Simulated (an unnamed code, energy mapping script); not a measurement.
# LiMnO2 in the alpha-NaFeO2 structure: exchange couplings from total energies

Aim: the exchange couplings of LiMnO2 in the alpha-NaFeO2 structure from the energies of a few collinear orders, and the ordering temperature that they give.

Program: the unnamed code. Level of theory: PBEsol with U = 5 eV on Mn d, ortho-atomic projectors; plane waves, U on orthogonalised atomic orbitals unless named otherwise, collinear spin, no spin–orbit coupling. Results are calculated unless marked as measured.

### Step 1. Set-up

The structure is trigonal, space group R-3m (No. 166). Conventional cell: a = 2.964 Å, b = 2.964 Å, c = 14.259 Å, α = 90.00°, β = 90.00°, γ = 120.00°. Nearest to Li lie 6 O at 2.13 Å. Mn has 6 O at 2.04 Å nearest. Nearest to O lie 3 Mn at 2.04 Å and 3 Li at 2.13 Å. alpha-NaFeO2 prototype, lattice guessed from radii. Farther neighbours and most contacts between anions are not listed.

This cell was built for the study (alpha-NaFeO2 prototype, lattice guessed from radii), not taken from an experiment; the compound need not form in this structure.

The cell was relaxed beforehand in the unnamed code under PBEsol with U = 4 eV on Mn d, ortho-atomic projectors, D3(BJ) dispersion, from parallel moments.

A Hubbard U penalises fractional filling of the shell. It raises the cost of virtual hops to the neighbours, so couplings that rest on such hops usually weaken.

### Step 2. Seed run in the crystal's own cell

A corrected shell can settle in several orbital fillings. One parallel run, with an occupation width a fifth wider than the orders use, therefore is to supply the occupation matrices. All orders start from them.

input.yaml reads:

```yaml
crystal:
  lattice:
    - [1.482109535, 0.855680257, 4.75310889]
    - [-1.482109535, 0.855680257, 4.75310889]
    - [0.0, -1.71140876, 4.753100205]
  atoms:
    - { symbol: Li, position: [0.0, 0.0, 0.0] }
    - { symbol: Mn, position: [0.5, 0.5, 0.5], spin: 4.5 }
    - { symbol: O, position: [0.243890685, 0.243890685, 0.243890685] }
    - { symbol: O, position: [0.756109315, 0.756109315, 0.756109315] }
magnetization:
  spin_polarized: true
kpoints:
  mp_grid: { grid: [12, 12, 12] }
hamiltonian:
  xc: pbesol
  hubbard:
    sites: [{ species: Mn, l: d, u_eff: 5.0 }]
    projectors: ortho-atomic
scf:
  occupations: { method: fermi_dirac, width: 0.06 }
output:
  eigenvalues: true
```

Run with:

```
$ dft run input.yaml --threads 4 --pin off --max-ram 8192MiB --backend cpu --events-out ev --progress --plain --runs-dir out
```

Numbers of over 12 decimals in the logs are rounded to 6 here.

The program printed:

```text
basis.fft_grid_basis auto: the FFT boxes are laid along the combinations [[1, 0, -1], [0, 1, -1], [0, 0, 1]] of the cell's own vectors, 2.964, 2.964 and 5.052 Å long. The dense box has 20×20×36 points. Along the cell's own vectors, as sized, it would have 36×36×36, 3.24 times as many. Of the 12 symmetry operations that the crystal satisfies within crystal.symmetry.tolerance (time reversal apart; of a slab, those that [...]
Engine: dft, aarch64-unknown-linux-gnu
Pseudopotentials: kind: paw
Pseudopotential: Li, paw, valence charge 3, recommended cutoff 420 eV (normal), Li.paw
Pseudopotential: Mn, paw, valence charge 15, recommended cutoff 420 eV (normal), Mn.paw
Pseudopotential: O, paw, valence charge 6, recommended cutoff 420 eV (normal), O.paw
Functional definition: PBEsol
  exchange = pbesol_x
  correlation = pbesol_c
Crystal: 4 atoms, lattice volume = 36.168 Å³
Basis set: ecut = 420 eV, 681 PW (Γ), FFT grids on a1−a3, a2−a3, a3
Bands: 22, of which v1, the nominal top of the filled ones, is band 15 counted from 1 (14 counted from 0)
Symmetry: 12 space group operations
Space group: R-3m (ITA 166), of the structure as read, at distance tolerance 3.3e-5 Å
Magnetic group: BNS 166.97 (UNI 1327), of the structure as read, at distance tolerance 3.3e-5 Å
k-points: 189 of 1728
Non-local potential: Li, projectors of the file, l = 0: 3, l = 1: 2, l = 2: 1
Non-local potential: Mn, projectors of the file, l = 0: 3, l = 1: 2, l = 2: 3, l = 3: 1
Non-local potential: O, projectors of the file, l = 0: 2, l = 1: 2, l = 2: 1
PAW form: soft (Blöchl's): semilocal exchange-correlation on the pseudo side does not see the compensation charge
PAW frozen core: Mn, regenerated for the run's functional, and the local potential with it (the file was generated under x = pbe(κ = 0.804, μ = 0.219515), c = pbe(β = 0.066725))
PAW frozen core: O, regenerated for the run's functional, and the local potential with it (the file was generated under x = pbe(κ = 0.804, μ = 0.219515), c = pbe(β = 0.066725))
PAW one-centre angular grid: Li, 110 points (default); XC on 64 Gauss nodes
PAW one-centre angular grid: Mn, 590 points (default); XC on 64 Gauss nodes
PAW one-centre angular grid: O, 110 points (default); XC on 64 Gauss nodes
Initial density: superposition of atomic densities (chi_scale 0.1, normalization cell, long waves kept (reshape's long-wave potential 0.12 eV rms))
Starting moments: Σ|m| = 4.5 μB on 1 of 4 sites
Initial wavefunctions: pseudopotential atomic-orbital guess
Functional: x = pbesol(κ = 0.804, μ = 0.123457), c = pbesol(β = 0.046)
[...]
SCF iter  12: F=—  HF=-5193.228071 eV  |F-HF|=—  |Δ(HF+E_count)|=   2.17e-8  Δρ=1.89e-5 (↑1.89e-5 ↓7.12e-6)  dr2=1.99e-7  dr2_m=1.37e-8  M=4.000 μB ∫|m|=4.473 μB  β_m=0.98  ethr=2.62e-9  ⟨swp⟩=2.1  Hψ=10218  notcnv=0  defer=586
SCF iter  13: F=-5193.228071 eV  HF=-5193.228071 eV  |F-HF|=1.27e-9  |Δ(HF+E_count)|=   2.60e-8  Δρ=2.09e-6 (↑2.09e-6 ↓8.47e-7)  dr2=2.23e-9  dr2_m=2.81e-10  M=4.000 μB ∫|m|=4.473 μB  ethr=3.33e-10  ⟨swp⟩=5.3  Hψ=28979  notcnv=0
SCF 1 converged in 13 iterations: F = -5193.228071 eV  dr2 = 2.23e-9
[...]
Symmetry: 4 space group operations
k-points: 476 of 1728
[...]
Starting moments: Σ|m| = 4.5 μB on 1 of 4 sites; this step starts from the density that it was given
[...]
spin=Collinear: Kerker preconditioning applied to the charge; magnetization (m = ρ↑ − ρ↓) channel mixes plain (no charge-response kernel on spin).
[...]
an SCF along what the orbitals of the run's state read of its open shells (or to have them read: on a GPU, or by another smearing), with 8 of the crystal's symmetry operations given up (476 k-points in place of 189), reached no lower state that the run goes on to. This is no proof of a minimum
SCF converged after 13 iterations
Magnetization: 4.0000 μB (17.0000 up, 13.0000 down)
Absolute magnetization: 4.4738 μB (∫|ρ↑−ρ↓|, with the PAW one-centre terms)
Spin contamination: 0.2319 ħ² per cell (⟨S²⟩ above its minimum at these occupations)
Per-site moments (μB) at R_I (Å): [(0.00510968, 0.880423), (3.671818, 0.839457), (-0.110289, 0.839457), (-0.110289, 0.839457)]
Free energy (F): -5193.228071 eV
Harris-Foulkes:  -5193.228071 eV  (|F-HF|=1.27e-9)
Internal energy: -5193.205222 eV  (E = F + TS)
E sigma→0 (E₀):  -5193.216647 eV
Entropy (-TS):   -0.022849 eV (-5.712 meV/atom)
Fermi energy:    9.852585 eV
--- Per-component energies (eV) ---
  E_band       = -379.494042
  E_kinetic    = 670.472357
  E_local      = -3145.203062  (includes V_loc(G=0)·N_el)
  E_nonlocal   = 313.043716
  E_hartree    = 1258.862739
  E_xc         = -268.437421
  E_vxc        = -344.875604  (∫ρ·V_xc dr)
  E_hubbard    = 1.868477  (on-site DFT+U / exact-exchange correction)
  E_vhub       = -9.217366  (the Hubbard potential's part of the band-sum identity)
  E_paw        = -1596.149173  (= ΣΔE_a)
  E_vpaw       = -381.446935  (= ΣTr[D̂ρ^β])
  E_aug_tail   = 0.004792  (compensation charges beyond the density's cutoff)
  E_ewald      = -2427.907872
  E_core_change = 0.240226  (= ΣΔE_core)
  E_smearing   = -0.022849  (= −TS)
  E_closure    = -0.000000  (closes the sum)
  Σ components = -5193.228071   (vs F -5193.228071, Δ=0.00e0)
--- Band table (eV; the first three rows and the last of 378) ---
  k-point 0 ↑: bands = [... 11 lower, 4.9100, 6.9002, 7.8552, 7.8552, 7.9596, 10.3557, 10.3557, 14.0507, ... 3 higher]
  k-point 1 ↑: bands = [... 11 lower, 4.8296, 6.7791, 7.7314, 7.8841, 8.0025, 10.0828, 10.2990, 14.3814, ... 3 higher]
  k-point 2 ↑: bands = [... 11 lower, 4.6286, 6.4870, 7.4894, 7.9013, 7.9570, 9.6241, 10.1725, 15.2146, ... 3 higher]
  k-point 188 ↓: bands = [... 11 lower, 7.5700, 7.5700, 13.4026, 13.4026, 13.6024, 14.5988, 14.5988, 15.9660, ... 3 higher]
Occupation matrices written to <dir>
```

It took 44 s on 4 threads of Arm Neoverse V1, shared host; peak memory 2.1 GiB.

Reading the cycles: dr2 is the Hartree energy of the density residual (eV), the measure of convergence; HF is the Harris–Foulkes estimate of the energy, which meets the free energy F at convergence.

This step gave:

| Item | Value |
| --- | --- |
| final state | ferromagnetic |
| electrons in the corrected shells | 5.182 e |
| largest moment | 3.672 μB |

### Step 3. Run 1 (parallel; cell A, 8 atoms)

The parallel order is the zero of energy for this cell and mesh.

input.yaml reads:

```yaml
crystal:
  lattice:
    - [1.482109535, -2.567089017, -8.685e-06]
    - [1.482109535, 0.855680257, 4.75310889]
    - [-4.446328605, -2.567089017, -8.685e-06]
  atoms:
    - { symbol: Li, position: [0.5, 0.0, 0.5] }
    - { symbol: Li, position: [0.0, 0.0, 0.0] }
    - { symbol: Mn, position: [0.5, 0.5, 0.0], spin: 4.5 }
    - { symbol: Mn, position: [0.0, 0.5, 0.5], spin: 4.5 }
    - { symbol: O, position: [0.5, 0.731672055, 0.743890685] }
    - { symbol: O, position: [0.0, 0.731672055, 0.243890685] }
    - { symbol: O, position: [0.5, 0.268327945, 0.256109315] }
    - { symbol: O, position: [0.0, 0.268327945, 0.756109315] }
magnetization:
  spin_polarized: true
kpoints:
  mp_grid: { grid: [11, 7, 7] }
hamiltonian:
  xc: pbesol
  hubbard:
    sites:
      - { species: Mn, l: d, u_eff: 5.0 }
      - { site: 2, l: d, u_eff: 5.0, starting_ns: [{ spin: up, occupation_matrix: mn2_major }, { spin: down, occupation_matrix: mn2_minor }] }
      - { site: 3, l: d, u_eff: 5.0, starting_ns: [{ spin: up, occupation_matrix: mn2_major }, { spin: down, occupation_matrix: mn2_minor }] }
    projectors: ortho-atomic
    occupation_matrices:
      mn2_major:
        matrix:
          - [0.997, 0.0, 0.0, 0.0, 0.0]
          - [0.0, 0.888, 0.0, 0.0, 0.079]
          - [0.0, 0.0, 0.888, 0.079, 0.0]
          - [0.0, 0.0, 0.079, 0.938, 0.0]
          - [0.0, 0.079, 0.0, 0.0, 0.938]
      mn2_minor:
        matrix:
          - [0.054, 0.0, 0.0, 0.0, 0.0]
          - [0.0, 0.132, 0.0, 0.0, -0.061]
          - [0.0, 0.0, 0.132, -0.061, 0.0]
          - [0.0, 0.0, -0.061, 0.107, 0.0]
          - [0.0, -0.061, 0.0, 0.0, 0.107]
scf:
  occupations: { method: fermi_dirac, width: 0.05 }
output:
  eigenvalues: true
```

The program printed:

```text
[...]
Crystal: 8 atoms, lattice volume = 72.337 Å³
Basis set: ecut = 420 eV, 1387 PW (Γ)
Bands: 43, of which v1, the nominal top of the filled ones, is band 30 counted from 1 (29 counted from 0)
Symmetry: 8 space group operations
[...]
k-points: 150 of 539
[...]
Starting moments: Σ|m| = 9 μB on 2 of 8 sites
[...]
SCF iter   1: F=—  HF=-10390.439894 eV  |F-HF|=—  |Δ(HF+E_count)|=         —  Δρ=1.10e-1 (↑1.04e-1 ↓1.10e-1)  dr2=2.99e1  dr2_m=1.58e-1  M=8.000 μB ∫|m|=8.170 μB  β_m=0.30  ethr=3.10e-3  ⟨swp⟩=5.8  Hψ=45592  notcnv=0  defer=58
[...]
SCF iter   9: F=—  HF=-10386.447873 eV  |F-HF|=—  |Δ(HF+E_count)|=   5.91e-4  Δρ=6.11e-4 (↑6.11e-4 ↓3.04e-4)  dr2=6.67e-4  dr2_m=1.67e-5  M=8.000 μB ∫|m|=8.947 μB  β_m=0.30  ethr=1.10e-6  ⟨swp⟩=2.0  Hψ=21312  notcnv=0  defer=1362
[...]
spin-set hold released at iteration 9 (settled: charge residual and site-moment steps within their bounds): the magnetisation degrees of freedom join the quasi-Newton model from the next iteration; the mixer history was flushed
SCF iter  10: F=—  HF=-10386.448310 eV  |F-HF|=—  |Δ(HF+E_count)|=   4.37e-4  Δρ=1.82e-4 (↑1.82e-4 ↓1.44e-4)  dr2=7.55e-5  dr2_m=5.20e-6  M=8.000 μB ∫|m|=8.946 μB  β_m=0.62  ethr=1.10e-6  ⟨swp⟩=1.5  Hψ=16624  notcnv=0  defer=1362
[...]
SCF iter  15: F=-10386.448974 eV  HF=-10386.448974 eV  |F-HF|=1.58e-8  |Δ(HF+E_count)|=   4.59e-8  Δρ=3.65e-6 (↑3.65e-6 ↓2.66e-6)  dr2=2.67e-8  dr2_m=8.03e-10  M=8.000 μB ∫|m|=8.949 μB  ethr=1.67e-10  ⟨swp⟩=8.1  Hψ=49532  notcnv=0
SCF 1 converged in 15 iterations: F = -10386.448974 eV  dr2 = 2.67e-8
[...]
SCF converged after 15 iterations
Magnetization: 8.0000 μB (34.0000 up, 26.0000 down)
Absolute magnetization: 8.9508 μB (∫|ρ↑−ρ↓|, with the PAW one-centre terms)
[...]
Per-site moments (μB) at R_I (Å): [(0.00518834, 0.880423), (0.00518834, 0.880423), (3.672225, 0.839457), (3.672225, 0.839457), (-0.110714, 0.839457), (-0.110714, 0.839457), (-0.110714, 0.839457), (-0.110714, 0.839457)]
Free energy (F): -10386.448974 eV
[...]
Internal energy: -10386.418209 eV  (E = F + TS)
E sigma→0 (E₀):  -10386.433592 eV
Entropy (-TS):   -0.030765 eV (-3.846 meV/atom)
Fermi energy:    9.854631 eV
[...]
--- Specified on-site occupations, and those of the state reported ---
  electrons in the specified blocks: 10.3620 specified, 10.3637 found
  site 3 (l=d) ↑: largest change of an orbital's occupation 0.0007; electrons 4.6490 specified, 4.6511 found; spectral distance 0.0010
[...]
site 2 (l=d) ↓: largest change of an orbital's occupation 0.0005; electrons 0.5320 specified, 0.5308 found; spectral distance 0.0007
[...]
--- Band table (eV; the first three rows and the last of 300) ---
  k-point 0 ↑: bands = [... 26 lower, 6.5917, 6.7359, 6.9000, 7.8549, 7.8552, 7.9590, 10.2308, 10.3556, ... 9 higher]
  k-point 1 ↑: bands = [... 26 lower, 6.6938, 6.8075, 6.8404, 7.7288, 7.8826, 8.0036, 10.1628, 10.1707, ... 9 higher]
  k-point 2 ↑: bands = [... 26 lower, 6.6684, 6.9890, 7.1325, 7.4677, 7.9098, 8.0291, 9.7928, 10.0072, ... 9 higher]
  k-point 149 ↓: bands = [... 26 lower, 13.1259, 13.2361, 13.8158, 13.9140, 14.1944, 14.2614, 14.5740, 14.6520, ... 9 higher]
Occupation matrices written to <dir>
```

The job ended after 21 s (4 threads; peak memory 0.97 GiB).

Spin moment in the sphere by atom:

| atom | spin moment in the sphere (μB) |
| --- | --- |
| Li1 | 0.01 |
| Li2 | 0.01 |
| Mn3 | 3.67 |
| Mn4 | 3.67 |
| O5 | -0.11 |
| O6 | -0.11 |
| O7 | -0.11 |
| O8 | -0.11 |

The run ends ferromagnetic.

### Step 4. Compensated +− start in cell A (8 atoms)

This order reverses 4 of the 6 neighbours at 2.96 Å, 4 of the 6 neighbours at 5.05 Å and 4 of the 6 neighbours at 5.13 Å, counted for an average magnetic atom.

Changes to input.yaml since step 3:

```diff
@@ -9,3 +9,3 @@
     - { symbol: Mn, position: [0.5, 0.5, 0.0], spin: 4.5 }
-    - { symbol: Mn, position: [0.0, 0.5, 0.5], spin: 4.5 }
+    - { symbol: Mn, position: [0.0, 0.5, 0.5], spin: -4.5 }
     - { symbol: O, position: [0.5, 0.731672055, 0.743890685] }
@@ -24,3 +24,3 @@
       - { site: 2, l: d, u_eff: 5.0, starting_ns: [{ spin: up, occupation_matrix: mn2_major }, { spin: down, occupation_matrix: mn2_minor }] }
-      - { site: 3, l: d, u_eff: 5.0, starting_ns: [{ spin: up, occupation_matrix: mn2_major }, { spin: down, occupation_matrix: mn2_minor }] }
+      - { site: 3, l: d, u_eff: 5.0, starting_ns: [{ spin: up, occupation_matrix: mn2_minor }, { spin: down, occupation_matrix: mn2_major }] }
     projectors: ortho-atomic
```

The program printed:

```text
[...]
Crystal: 8 atoms, lattice volume = 72.337 Å³
Basis set: ecut = 420 eV, 1387 PW (Γ)
Bands: 43, of which v1, the nominal top of the filled ones, is band 30 counted from 1 (29 counted from 0)
Symmetry: 4 space group operations
[...]
k-points: 150 of 539
[...]
Starting moments: Σ|m| = 9 μB on 2 of 8 sites
Starting magnetic order: antiferromagnet; a translation exchanges its spin sublattices: spin-degenerate at every k-point
[...]
SCF iter   1: F=—  HF=-10390.471327 eV  |F-HF|=—  |Δ(HF+E_count)|=         —  Δρ=1.11e-1 (↑1.11e-1 ↓1.11e-1)  dr2=3.23e1  dr2_m=2.30e-1  M=0.000 μB ∫|m|=8.137 μB  β_m=0.30  ethr=3.10e-3  ⟨swp⟩=5.6  Hψ=22969  notcnv=0  defer=74
[...]
SCF iter  16: F=-10386.430940 eV  HF=-10386.430940 eV  |F-HF|=9.95e-10  |Δ(HF+E_count)|=   7.05e-7  Δρ=4.11e-6 (↑4.11e-6 ↓4.11e-6)  dr2=9.81e-9  dr2_m=5.93e-9  M=0.000 μB ∫|m|=8.629 μB  ethr=1.67e-10  ⟨swp⟩=9.1  Hψ=27533  notcnv=0
SCF 1 converged in 16 iterations: F = -10386.430940 eV  dr2 = 9.81e-9
[...]
SCF converged after 16 iterations
Magnetization: 0.0000 μB (30.0000 up, 30.0000 down)
Absolute magnetization: 8.6432 μB (∫|ρ↑−ρ↓|, with the PAW one-centre terms)
[...]
Per-site moments (μB) at R_I (Å): [(0.00109934, 0.880423), (-0.00109934, 0.880423), (3.570682, 0.839457), (-3.570682, 0.839457), (-0.079276, 0.839457), (0.079276, 0.839457), (-0.079276, 0.839457), (0.079276, 0.839457)]
Free energy (F): -10386.430940 eV
[...]
Internal energy: -10386.412448 eV  (E = F + TS)
E sigma→0 (E₀):  -10386.421694 eV
Entropy (-TS):   -0.018492 eV (-2.312 meV/atom)
Fermi energy:    9.847202 eV
[...]
--- Specified on-site occupations, and those of the state reported ---
  electrons in the specified blocks: 10.3620 specified, 10.3398 found
[...]
--- Band table (eV; the first three rows and the last of 300) ---
  k-point 0 ↑: bands = [... 26 lower, 7.7791, 7.8525, 7.9649, 9.8750, 10.5178, 12.9619, 13.6429, 13.6564, ... 9 higher]
  k-point 1 ↑: bands = [... 26 lower, 7.6111, 7.8415, 7.9630, 9.8725, 10.4061, 12.9597, 13.6326, 13.6850, ... 9 higher]
  k-point 2 ↑: bands = [... 26 lower, 7.2627, 7.7945, 7.9517, 9.8696, 10.1733, 12.9386, 13.6091, 13.6992, ... 9 higher]
  k-point 149 ↓: bands = [... 26 lower, 7.0610, 7.1224, 7.3195, 9.4085, 10.0864, 13.1715, 13.3043, 13.6758, ... 9 higher]
Occupation matrices written to <dir>
```

Run time: 12 s. Hardware: 4 threads; peak memory 0.92 GiB.

Spin moment in the sphere by atom:

| atom | spin moment in the sphere (μB) |
| --- | --- |
| Li1 | 0.00 |
| Li2 | 0.00 |
| Mn3 | 3.57 |
| Mn4 | -3.57 |
| O5 | -0.08 |
| O6 | 0.08 |
| O7 | -0.08 |
| O8 | 0.08 |

The run ends antiferromagnetic, 5.95 meV a magnetic atom above the parallel order of its cell, a difference that unlike orbital or electronic states can set, not exchange alone (energies taken at zero occupation width, not the printed F).

### Step 5. Parallel start in cell B (8 atoms)

The parallel order again, as the reference for this cell.

This run holds the same structure in another cell (b 5.052 → 2.964 Å, c 5.134 → 9.659 Å, α 109.8 → 81.2°, β 90.0 → 81.2°, γ 90.0 → 60.0°).

input.yaml reads:

```yaml
crystal:
  lattice:
    - [1.482109535, -2.567089017, -8.685e-06]
    - [2.96421907, 0.0, 0.0]
    - [1.482109535, -0.855728503, 9.506209095]
  atoms:
    - { symbol: Li, position: [0.0, 0.0, 0.0] }
    - { symbol: Li, position: [0.5, 0.5, 0.5] }
    - { symbol: Mn, position: [0.75, 0.75, 0.75], spin: 4.5 }
    - { symbol: Mn, position: [0.25, 0.25, 0.25], spin: 4.5 }
    - { symbol: O, position: [0.878054658, 0.878054658, 0.365836028] }
    - { symbol: O, position: [0.378054658, 0.378054658, 0.865836028] }
    - { symbol: O, position: [0.621945342, 0.621945342, 0.134163972] }
    - { symbol: O, position: [0.121945342, 0.121945342, 0.634163972] }
magnetization:
  spin_polarized: true
kpoints:
  mp_grid: { grid: [12, 12, 12] }
hamiltonian:
  xc: pbesol
  hubbard:
    sites:
      - { species: Mn, l: d, u_eff: 5.0 }
      - { site: 2, l: d, u_eff: 5.0, starting_ns: [{ spin: up, occupation_matrix: mn2_major }, { spin: down, occupation_matrix: mn2_minor }] }
      - { site: 3, l: d, u_eff: 5.0, starting_ns: [{ spin: up, occupation_matrix: mn2_major }, { spin: down, occupation_matrix: mn2_minor }] }
    projectors: ortho-atomic
    occupation_matrices:
      mn2_major:
        matrix:
          - [0.997, 0.0, 0.0, 0.0, 0.0]
          - [0.0, 0.888, 0.0, 0.0, 0.079]
          - [0.0, 0.0, 0.888, 0.079, 0.0]
          - [0.0, 0.0, 0.079, 0.938, 0.0]
          - [0.0, 0.079, 0.0, 0.0, 0.938]
      mn2_minor:
        matrix:
          - [0.054, 0.0, 0.0, 0.0, 0.0]
          - [0.0, 0.132, 0.0, 0.0, -0.061]
          - [0.0, 0.0, 0.132, -0.061, 0.0]
          - [0.0, 0.0, -0.061, 0.107, 0.0]
          - [0.0, -0.061, 0.0, 0.0, 0.107]
scf:
  occupations: { method: fermi_dirac, width: 0.05 }
output:
  eigenvalues: true
```

The program printed:

```text
[...]
k-point 0 ↑: bands = [... 26 lower, 7.3830, 7.7524, 7.7524, 7.8547, 7.8547, 7.9591, 10.3554, 10.3554, ... 9 higher]
  k-point 1 ↑: bands = [... 26 lower, 7.3894, 7.7541, 7.7541, 7.8529, 7.8529, 7.9456, 10.3561, 10.3561, ... 9 higher]
  k-point 2 ↑: bands = [... 26 lower, 7.4087, 7.7592, 7.7592, 7.8477, 7.8477, 7.9073, 10.3585, 10.3585, ... 9 higher]
  k-point 188 ↓: bands = [... 26 lower, 13.7264, 13.7264, 13.9467, 13.9467, 13.9792, 13.9792, 14.6398, 14.6398, ... 9 higher]
Occupation matrices written to <dir>
[key lines of the parts left out:]
SCF converged after 15 iterations
Magnetization: 8.0000 μB (34.0000 up, 26.0000 down)
Free energy (F): -10386.449181 eV
Fermi energy:    9.851482 eV
```

The job ended after 26 s (4 threads; peak memory 1.1 GiB; 1.7 min of CPU time).

The run ends ferromagnetic. For each magnetic atom its energy differs from the parallel run of the first cell by -0.02 meV, an error that one common reference would have brought in.

[end of part 1 of 2]

[Logs and program files are shortened in this print: banners, set-up blocks, solver, clock and traceback lines can be left out without a mark of their own.]

[Logs are printed without paths, hosts, clocks, repeated set-up lines and the standing remarks that a program may print on its own settings, such as how far it seeks lower states.]

[Hosts, paths, dates, database ids (printed as entryN), source tags and the programs' standing remarks are cut or masked in the printed files.]

[Where a cell is said to come from a database of computed structures, the database is the Materials Project.]
